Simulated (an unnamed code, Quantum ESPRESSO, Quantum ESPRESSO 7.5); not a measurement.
# honeycomb InAs, 1 layer in an electric field

Wanted: polarisability and gap of honeycomb InAs, 1 layer against a perpendicular field.

Calculated with Quantum ESPRESSO 7.5; plane-wave DFT, vdW-DF-cx, GBRV ultrasoft pseudopotentials made under PBE (geometry and cross-check by the unnamed code with PAW datasets; geometry under PBE).

Most raw output is cut from this account.

**1. Set-up**

The cell holds 2 atoms: 1 As and 1 In. Cell: a = 4.360 Å, b = 4.360 Å, c = 17.660 Å, α = 90.0°, β = 90.0°, γ = 120.0°. It derives from InAs. Vacuum lies along c.

Structure file:

```cif
data_structure
_symmetry_space_group_name_H-M 'P 1'
_symmetry_Int_Tables_number 1
_cell_length_a 4.3600
_cell_length_b 4.3600
_cell_length_c 17.6600
_cell_angle_alpha 90.000
_cell_angle_beta 90.000
_cell_angle_gamma 120.000
_cell_volume 290.73
loop_
_atom_site_label
_atom_site_type_symbol
_atom_site_fract_x
_atom_site_fract_y
_atom_site_fract_z
_atom_site_occupancy
As1 As 0.66667 0.33333 0.48131 1
In2 In 0.33333 0.66667 0.51869 1
```

This sheet is a model structure: its symmetry is held, and its stability is not tested here.

**2. Relaxation with the unnamed code**

A relaxation in the unnamed code fixes the structure of this slab for the runs on it.

input.yaml reads:

```yaml
crystal:
  lattice:
    - [4.36, 0.0, 0.0]
    - [-2.18, 3.7758707605, 0.0]
    - [0.0, 0.0, 17.66]
  atoms:
    - { symbol: As, position: [0.6666666667, 0.3333333333, 0.4813137033] }
    - { symbol: In, position: [0.3333333333, 0.6666666667, 0.5186862967] }
kpoints:
  mp_grid: { grid: [6, 6, 1] }
hamiltonian:
  xc: pbe
scf:
  occupations: { method: fermi_dirac, width: 0.05 }
  convergence: { dr2_threshold: 1.0e-08 }
efield:
  axis: 3
  dipole_correction: true
  ramp_position: 0.97
  ramp_width: 0.04
relax:
  f_tol: 0.01
  cell: { fix: [c, alpha, beta] }
output:
  write_potential: true
  write_density: true
  volumetric_format: npy
```

The run is started by

```
> dft run input.yaml --threads 4 --pin off --max-ram 8192MiB --backend cpu --events-out ev --progress --plain --runs-dir out
```

Wall time 1.8 s (4 threads of Arm Neoverse V2, shared host); peak memory 0.52 GiB.

Little changed from the start: no atom moved by 0.005 Å and no cell edge by 0.1 %.

Read from the output:

| Property | Result |
| --- | --- |
| free energy | -10453.6539 eV |
| Fermi energy | -2.251 eV |
| gap by band count | 0.7989 eV |
| symmetry operations | 6 |
| dipole along the normal | 0.08420 e·Å |
| vacuum level at the upper face over a Fermi level inside the gap | 4.135 eV |
| vacuum level at the lower face over a Fermi level inside the gap | 5.060 eV |

**3. SCF with pw.x: no field**

The zero-field run is the reference. tefield and dipfield are on already, so that all runs share k-points and boundary.

Level of this step: plane-wave DFT, vdW-DF-cx, GBRV ultrasoft pseudopotentials made under PBE (Quantum ESPRESSO 7.5). input_dft overrides the functional of the files.

f0.in reads:

```
&control
  prefix = 'f0'
  outdir = './out'
  pseudo_dir = './pseudo'
  calculation = 'scf'
  tprnfor = .true.
  tefield = .true.
  dipfield = .true.
/
&system
  ibrav = 0
  nat = 2
  ntyp = 2
  ecutwfc = 40
  ecutrho = 200
  input_dft = 'vdw-df-cx'
  occupations = 'smearing'
  smearing = 'fd'
  degauss = 0.004
  edir = 3
  emaxpos = 0.97
  eopreg = 0.04
  eamp = 0.0
/
&electrons
  conv_thr = 1e-09
  mixing_beta = 0.4
  electron_maxstep = 120
  mixing_mode = 'plain'
/
ATOMIC_SPECIES
  As  74.9216  as_pbe_v1.uspp.F.UPF
  In  114.8180  in_pbe_v1.4.uspp.F.UPF
CELL_PARAMETERS angstrom
  4.35999999999991 0.00000000000000 0.00000000000000
  -2.17999999999996 3.77587076050008 0.00000000000000
  0.00000000000000 0.00000000000000 17.66000000000000
ATOMIC_POSITIONS crystal
  As  0.666666666667 0.333333333333 0.481313703300
  In  0.333333333333 0.666666666667 0.518686296700
K_POINTS automatic
  6 6 1 0 0 0
```

The run is started by

```
> OMP_NUM_THREADS=1 mpirun -n 4 pw.x -nk 2 -in f0.in > f0.out
```

Read from the output:

```
free energy                          : -2357.6250 eV
energy at zero smearing              : -2357.6250 eV
Fermi energy                         : -2.594 eV
dipole along the normal              : 0.08199 e·Å
valence top, on the run's zero       : -2.996 eV
conduction bottom, on the run's zero : -2.265 eV
gap by band count                    : 0.7310 eV
```

The run needed 12 iterations to bring the estimated error under 1e-09 Ry; the largest force on any atom, held or free, is 0.02 eV/Å.

**4. Potential by pp.x**

The vacuum level is read from the electrostatic potential (plot_num = 11), averaged over planes.

f0.pot.in reads:

```
&inputpp
  prefix = 'f0'
  outdir = './out'
  filplot = 'f0.pot.dat'
  plot_num = 11
/
```

The run is started by

```
> OMP_NUM_THREADS=1 mpirun -n 4 pp.x -in f0.pot.in > f0.pot.out
```

Read from the output:

```
slope of the potential above                                          : 1.43e-4 eV/Å
upper vacuum line continued to the top atoms, over the valence top    : 4.666 eV
slope of the potential below                                          : -5.10e-5 eV/Å
lower vacuum line continued to the bottom atoms, over the valence top : 5.567 eV
vacuum level at the upper face over the valence top of the mesh       : 4.667 eV
vacuum level at the lower face over the valence top of the mesh       : 5.568 eV
```

The vacuum is flat to 0.1 meV/Å, so its level is well defined. Inside the slab the curve depends on the local part of the pseudopotentials; only the vacuum level has a meaning of its own.

**5. Bands along a path: no field**

A bands run reads the converged density and follows the path given under K_POINTS.

f0.bands.in, as its differences from the input of step 3:

```diff
@@ -1,7 +1,6 @@
 &control
-  prefix = 'f0'
+  prefix = 'f0.bands'
   outdir = './out'
   pseudo_dir = './pseudo'
-  calculation = 'scf'
-  tprnfor = .true.
+  calculation = 'bands'
   tefield = .true.
@@ -23,8 +22,9 @@
   eamp = 0.0
+  nbnd = 15
 /
 &electrons
-  conv_thr = 1e-09
+  conv_thr = 1e-07
   mixing_beta = 0.4
   electron_maxstep = 120
-  mixing_mode = 'plain'
+  mixing_mode = 'local-TF'
 /
@@ -40,3 +40,7 @@
   In  0.333333333333 0.666666666667 0.518686296700
-K_POINTS automatic
-  6 6 1 0 0 0
+K_POINTS crystal_b
+4
+  0.0000000000 0.0000000000 0.0000000000 14
+  0.5000000000 0.0000000000 0.0000000000 14
+  0.3333333333 0.3333333333 0.0000000000 14
+  0.0000000000 0.0000000000 0.0000000000 1
```

The run is started by

```
> cp -r out/f0.save out/f0.bands.save
> cp out/f0.xml out/f0.bands.xml
> OMP_NUM_THREADS=1 mpirun -n 4 pw.x -nk 4 -in f0.bands.in > f0.bands.out
```

Read from the output:

| Item | Value |
| --- | --- |
| valence top, on the run's zero | -2.995 eV |
| conduction bottom, on the run's zero | -2.264 eV |

Band numbers count within the set of bands kept for display. The electronic bands at the labelled points (eV, zero at the highest filled level of the SCF mesh; v1 is the highest filled band, c1 the lowest empty one):

```
  point     v3     v2     v1    c1    c2    c3    c4
      Γ  -2.27   0.00   0.00  0.73  3.08  4.67  4.86
halfway  -3.47  -1.08  -0.70  2.19  3.25  4.70  5.26
      M  -5.00  -1.22  -0.43  1.70  2.73  5.65  6.37
halfway  -4.99  -2.00  -0.20  1.82  3.85  5.63  6.23
      K  -5.02  -2.51  -0.01  1.77  5.14  5.61  6.09
halfway  -3.77  -1.20  -0.93  2.46  3.86  4.43  5.28
      Γ  -2.27   0.00   0.00  0.73  3.08  4.67  4.86
```

Along this path the valence top lies at Γ and the conduction bottom at Γ. The valence levels at Γ and K lie only 0.01 eV apart, so strain, functional or spin-orbit coupling can change their order.

**6. Self-consistent run: field 0.1 V/Å**

eamp is the field in Hartree atomic units (1 a.u. = 51.42 V/Å). With dipfield on, it is the field in the vacuum beside an isolated sheet. The run starts from the density of the one before.

f1.in, as its differences from the input of step 3:

```diff
@@ -1,3 +1,3 @@
 &control
-  prefix = 'f0'
+  prefix = 'f1'
   outdir = './out'
@@ -22,3 +22,3 @@
   eopreg = 0.04
-  eamp = 0.0
+  eamp = 0.00194469
 /
@@ -29,2 +29,3 @@
   mixing_mode = 'plain'
+  startingpot = 'file'
 /
```

The run is started by

```
> cp -r out/f0.save out/f1.save
> OMP_NUM_THREADS=1 mpirun -n 4 pw.x -nk 2 -in f1.in > f1.out
```

Read from the output:

| Item | Value |
| --- | --- |
| free energy | -2357.6348 eV |
| energy at zero smearing | -2357.6347 eV |
| Fermi energy | -2.581 eV |
| dipole along the normal | 0.1128 e·Å |
| valence top, on the run's zero | -2.977 eV |
| conduction bottom, on the run's zero | -2.256 eV |
| gap by band count | 0.7214 eV |

The dipole goes from 0.0820 to 0.1128 e Å, 0.3083 e Å per V/Å.

**7. Potential by pp.x**

f1.pot.in reads:

```
&inputpp
  prefix = 'f1'
  outdir = './out'
  filplot = 'f1.pot.dat'
  plot_num = 11
/
```

The run is started by

```
> OMP_NUM_THREADS=1 mpirun -n 4 pp.x -in f1.pot.in > f1.pot.out
```

Read from the output:

```
slope of the potential above                                          : 0.1001 eV/Å
upper vacuum line continued to the top atoms, over the valence top    : 4.525 eV
slope of the potential below                                          : 0.09994 eV/Å
lower vacuum line continued to the bottom atoms, over the valence top : 5.699 eV
```

The slope in the vacuum is 0.100 eV/Å for an applied 0.10 V/Å, as it should be.

**8. Self-consistent run: field 0.2 V/Å**

f2.in, as its differences from the input of step 6:

```diff
@@ -1,3 +1,3 @@
 &control
-  prefix = 'f1'
+  prefix = 'f2'
   outdir = './out'
@@ -22,3 +22,3 @@
   eopreg = 0.04
-  eamp = 0.00194469
+  eamp = 0.00388938
 /
```

The run is started by

```
> cp -r out/f0.save out/f2.save
> OMP_NUM_THREADS=1 mpirun -n 4 pw.x -nk 2 -in f2.in > f2.out
```

This step gave:

| Item | Value |
| --- | --- |
| free energy | -2357.6476 eV |
| energy at zero smearing | -2357.6475 eV |
| Fermi energy | -2.570 eV |
| dipole along the normal | 0.1436 e·Å |
| valence top, on the run's zero | -2.961 eV |
| conduction bottom, on the run's zero | -2.249 eV |
| gap by band count | 0.7115 eV |

The dipole goes from 0.0820 to 0.1436 e Å, 0.3081 e Å per V/Å.

**9. Potential by pp.x**

f2.pot.in reads:

```
&inputpp
  prefix = 'f2'
  outdir = './out'
  filplot = 'f2.pot.dat'
  plot_num = 11
/
```

The run is started by

```
> OMP_NUM_THREADS=1 mpirun -n 4 pp.x -in f2.pot.in > f2.pot.out
```

Numbers from this step:

* slope of the potential above: 0.2001 eV/Å
* upper vacuum line continued to the top atoms, over the valence top: 4.386 eV
* slope of the potential below: 0.1999 eV/Å
* lower vacuum line continued to the bottom atoms, over the valence top: 5.832 eV

The slope in the vacuum is 0.200 eV/Å for an applied 0.20 V/Å, as it should be.

**10. Bands along a path: field 0.2 V/Å**

f2.bands.in, as its differences from the input of step 5:

```diff
@@ -1,3 +1,3 @@
 &control
-  prefix = 'f0.bands'
+  prefix = 'f2.bands'
   outdir = './out'
@@ -21,3 +21,3 @@
   eopreg = 0.04
-  eamp = 0.0
+  eamp = 0.00388938
   nbnd = 15
```

The run is started by

```
> cp -r out/f2.save out/f2.bands.save
> cp out/f2.xml out/f2.bands.xml
> OMP_NUM_THREADS=1 mpirun -n 4 pw.x -nk 4 -in f2.bands.in > f2.bands.out
```

Band numbers count within the set of bands kept for display. Electronic bands along the path, in eV, zero at the highest filled level of the SCF mesh; v1 is the highest filled band, c1 the lowest empty one:

```
  point     v3     v2     v1    c1    c2    c3    c4
      Γ  -2.25   0.00   0.00  0.71  3.23  4.33  4.96
halfway  -3.47  -1.08  -0.70  2.20  3.31  4.68  5.23
      M  -5.00  -1.22  -0.43  1.71  2.75  5.81  6.37
halfway  -4.99  -2.00  -0.20  1.84  3.86  5.72  6.28
      K  -5.02  -2.51  -0.01  1.80  5.18  5.59  6.17
halfway  -3.77  -1.20  -0.92  2.48  3.89  4.45  5.20
      Γ  -2.25   0.00   0.00  0.71  3.23  4.33  4.96
```

Upper empty bands that drop with the field can be states of the vacuum, held by the sawtooth; they depend on the cell's width.

Along this path the valence top lies at Γ and the conduction bottom at Γ. The valence levels at Γ and K lie only 0.01 eV apart, so strain, functional or spin-orbit coupling can change their order.

**11. Ground state: field -0.2 V/Å**

f3.in, as its differences from the input of step 8:

```diff
@@ -1,3 +1,3 @@
 &control
-  prefix = 'f2'
+  prefix = 'f3'
   outdir = './out'
@@ -22,3 +22,3 @@
   eopreg = 0.04
-  eamp = 0.00388938
+  eamp = -0.00388938
 /
```

The run is started by

```
> cp -r out/f0.save out/f3.save
> OMP_NUM_THREADS=1 mpirun -n 4 pw.x -nk 2 -in f3.in > f3.out
```

Numbers from this step:

- free energy: -2357.6148 eV
- Fermi energy: -2.625 eV
- dipole along the normal: 0.02015 e·Å
- valence top, on the run's zero: -3.037 eV
- conduction bottom, on the run's zero: -2.287 eV
- gap by band count: 0.7497 eV

The dipole goes from 0.0820 to 0.0202 e Å, 0.3092 e Å per V/Å.

**12. Electrostatic potential**

f3.pot.in reads:

```
&inputpp
  prefix = 'f3'
  outdir = './out'
  filplot = 'f3.pot.dat'
  plot_num = 11
/
```

The run is started by

```
> OMP_NUM_THREADS=1 mpirun -n 4 pp.x -in f3.pot.in > f3.pot.out
```

This step gave:

| Item | Value |
| --- | --- |
| slope of the potential above | -0.1998 eV/Å |
| upper vacuum line continued to the top atoms, over the valence top | 4.955 eV |
| slope of the potential below | -0.2000 eV/Å |
| lower vacuum line continued to the bottom atoms, over the valence top | 5.310 eV |

The slope in the vacuum is -0.200 eV/Å for an applied -0.20 V/Å, as it should be.

Each curve counts from the valence top of its own run.

The runs together. The potential energy by z:

```
z (Å)  potential at 0 V/Å (eV)  potential at 0.1 V/Å (eV)  potential at 0.2 V/Å (eV)  potential at -0.2 V/Å (eV)
    0                     5.34                       4.98                       4.62                        6.07
    1                     5.57                       4.95                       4.33                        6.81
    2                     5.57                       5.05                       4.53                        6.61
    3                     5.57                       5.15                       4.73                        6.41
    4                     5.57                       5.25                       4.93                        6.21
    5                     5.56                       5.35                       5.13                        6.01
    6                     5.52                       5.40                       5.28                        5.77
    7                     4.96                       4.92                       4.88                        5.04
    8                     3.59                       3.58                       3.58                        3.59
    9                    -5.74                      -5.74                      -5.74                       -5.74
   10                    0.655                      0.662                      0.670                       0.642
   11                     4.37                       4.43                       4.49                        4.26
   12                     4.64                       4.79                       4.93                        4.36
   13                     4.66                       4.91                       5.15                        4.19
   14                     4.67                       5.01                       5.35                        3.99
   15                     4.67                       5.11                       5.55                        3.79
   16                     4.67                       5.21                       5.75                        3.59
   17                     4.67                       5.31                       5.95                        3.39
```

**13. Bands along a path: field -0.2 V/Å**

f3.bands.in, as its differences from the input of step 10:

```diff
@@ -1,3 +1,3 @@
 &control
-  prefix = 'f2.bands'
+  prefix = 'f3.bands'
   outdir = './out'
@@ -21,3 +21,3 @@
   eopreg = 0.04
-  eamp = 0.00388938
+  eamp = -0.00388938
   nbnd = 15
```

The run is started by

```
> cp -r out/f3.save out/f3.bands.save
> cp out/f3.xml out/f3.bands.xml
> OMP_NUM_THREADS=1 mpirun -n 4 pw.x -nk 4 -in f3.bands.in > f3.bands.out
```

Band numbers count within the set of bands kept for display. The electronic bands at the labelled points (eV, zero at the highest filled level of the SCF mesh; v1 is the highest filled band, c1 the lowest empty one):

```
  point     v3     v2     v1    c1    c2    c3    c4
      Γ  -2.28   0.00   0.00  0.75  2.86  4.15  4.96
halfway  -3.48  -1.09  -0.70  2.18  3.16  4.34  5.17
      M  -5.00  -1.22  -0.43  1.68  2.72  5.42  6.03
halfway  -4.99  -2.00  -0.20  1.79  3.84  5.49  6.05
      K  -5.02  -2.51   0.00  1.74  5.08  5.62  5.97
halfway  -3.78  -1.20  -0.93  2.42  3.79  4.30  4.89
      Γ  -2.28   0.00   0.00  0.75  2.86  4.15  4.96
```

Upper empty bands that drop with the field can be states of the vacuum, held by the sawtooth; they depend on the cell's width.

Along this path the valence top lies at Γ and the conduction bottom at Γ. The valence levels at Γ and K lie only 0.00 eV apart, so strain, functional or spin-orbit coupling can change their order.

**14. Density by pp.x**

plot_num = 0 writes the valence density.

f0.rho.in reads:

```
&inputpp
  prefix = 'f0'
  outdir = './out'
  filplot = 'f0.rho.dat'
  plot_num = 0
/
```

The run is started by

```
> OMP_NUM_THREADS=1 mpirun -n 4 pp.x -in f0.rho.in > f0.rho.out
```

Numbers from this step:

```
electrons by integration : 18.00 e
```

Mean over planes. Table of valence density, planar mean by z:

```
z (Å)  valence density, planar mean (e/Å³)
  4.5                               3.3e-5
  5.0                               1.3e-4
  5.5                               4.7e-4
  6.0                              0.00168
  6.5                              0.00614
  7.0                               0.0236
  7.5                               0.0816
  8.0                                0.183
  8.5                                0.364
  9.0                                0.787
  9.5                                0.568
 10.0                                0.132
 10.5                               0.0338
 11.0                              0.00960
 11.5                              0.00279
 12.0                               8.6e-4
 12.5                               2.6e-4
 13.0                               7.7e-5
```

Valence density in the ca plane at fractional y = 0.333, with atoms of As within 0.2 Å of it. It is the smooth field of the valence electrons, not physical close to the nuclei.

Values in units of 1e-1 e/Å³, 6 rows by 16 columns, each cell a mean:
```
0.0 0.0 0.0 0.0 0.0 0.0 0.7 3.6 2.9 0.5 0.0 0.0 0.0 0.0 0.0 0.0
0.0 0.0 0.0 0.0 0.0 0.1 1.6 6.2 3.6 0.6 0.0 0.0 0.0 0.0 0.0 0.0
0.0 0.0 0.0 0.0 0.0 0.1 1.3 4.9 3.7 0.5 0.0 0.0 0.0 0.0 0.0 0.0
0.0 0.0 0.0 0.0 0.0 0.0 0.4 2.5 2.3 0.4 0.0 0.0 0.0 0.0 0.0 0.0
0.0 0.0 0.0 0.0 0.0 0.0 0.1 0.9 1.7 0.4 0.0 0.0 0.0 0.0 0.0 0.0
0.0 0.0 0.0 0.0 0.0 0.0 0.2 1.1 1.7 0.4 0.0 0.0 0.0 0.0 0.0 0.0
```
Columns run along c (17.7 Å), rows up along a (4.4 Å). Atoms in or near the plane, at fractional coordinates: As at (0.48, 0.67).

The density integrates to 18.000 electrons, as the 18 of the input ask.

**15. Valence density**

f2.rho.in reads:

```
&inputpp
  prefix = 'f2'
  outdir = './out'
  filplot = 'f2.rho.dat'
  plot_num = 0
/
```

The run is started by

```
> OMP_NUM_THREADS=1 mpirun -n 4 pp.x -in f2.rho.in > f2.rho.out
```

(Part 1 of 2 ends here.)

[Logs are printed without paths, hosts, clocks, repeated set-up lines and the standing remarks that a program may print on its own settings, such as how far it seeks lower states.]

[Hosts, paths, dates, database ids (printed as entryN), source tags and the programs' standing remarks are cut or masked in the printed files.]

[Maps of the electrostatic potential energy from the unnamed code leave out the sawtooth potential of an applied field or a dipole correction, so their vacuum need not be flat; planar profiles and work functions include it.]
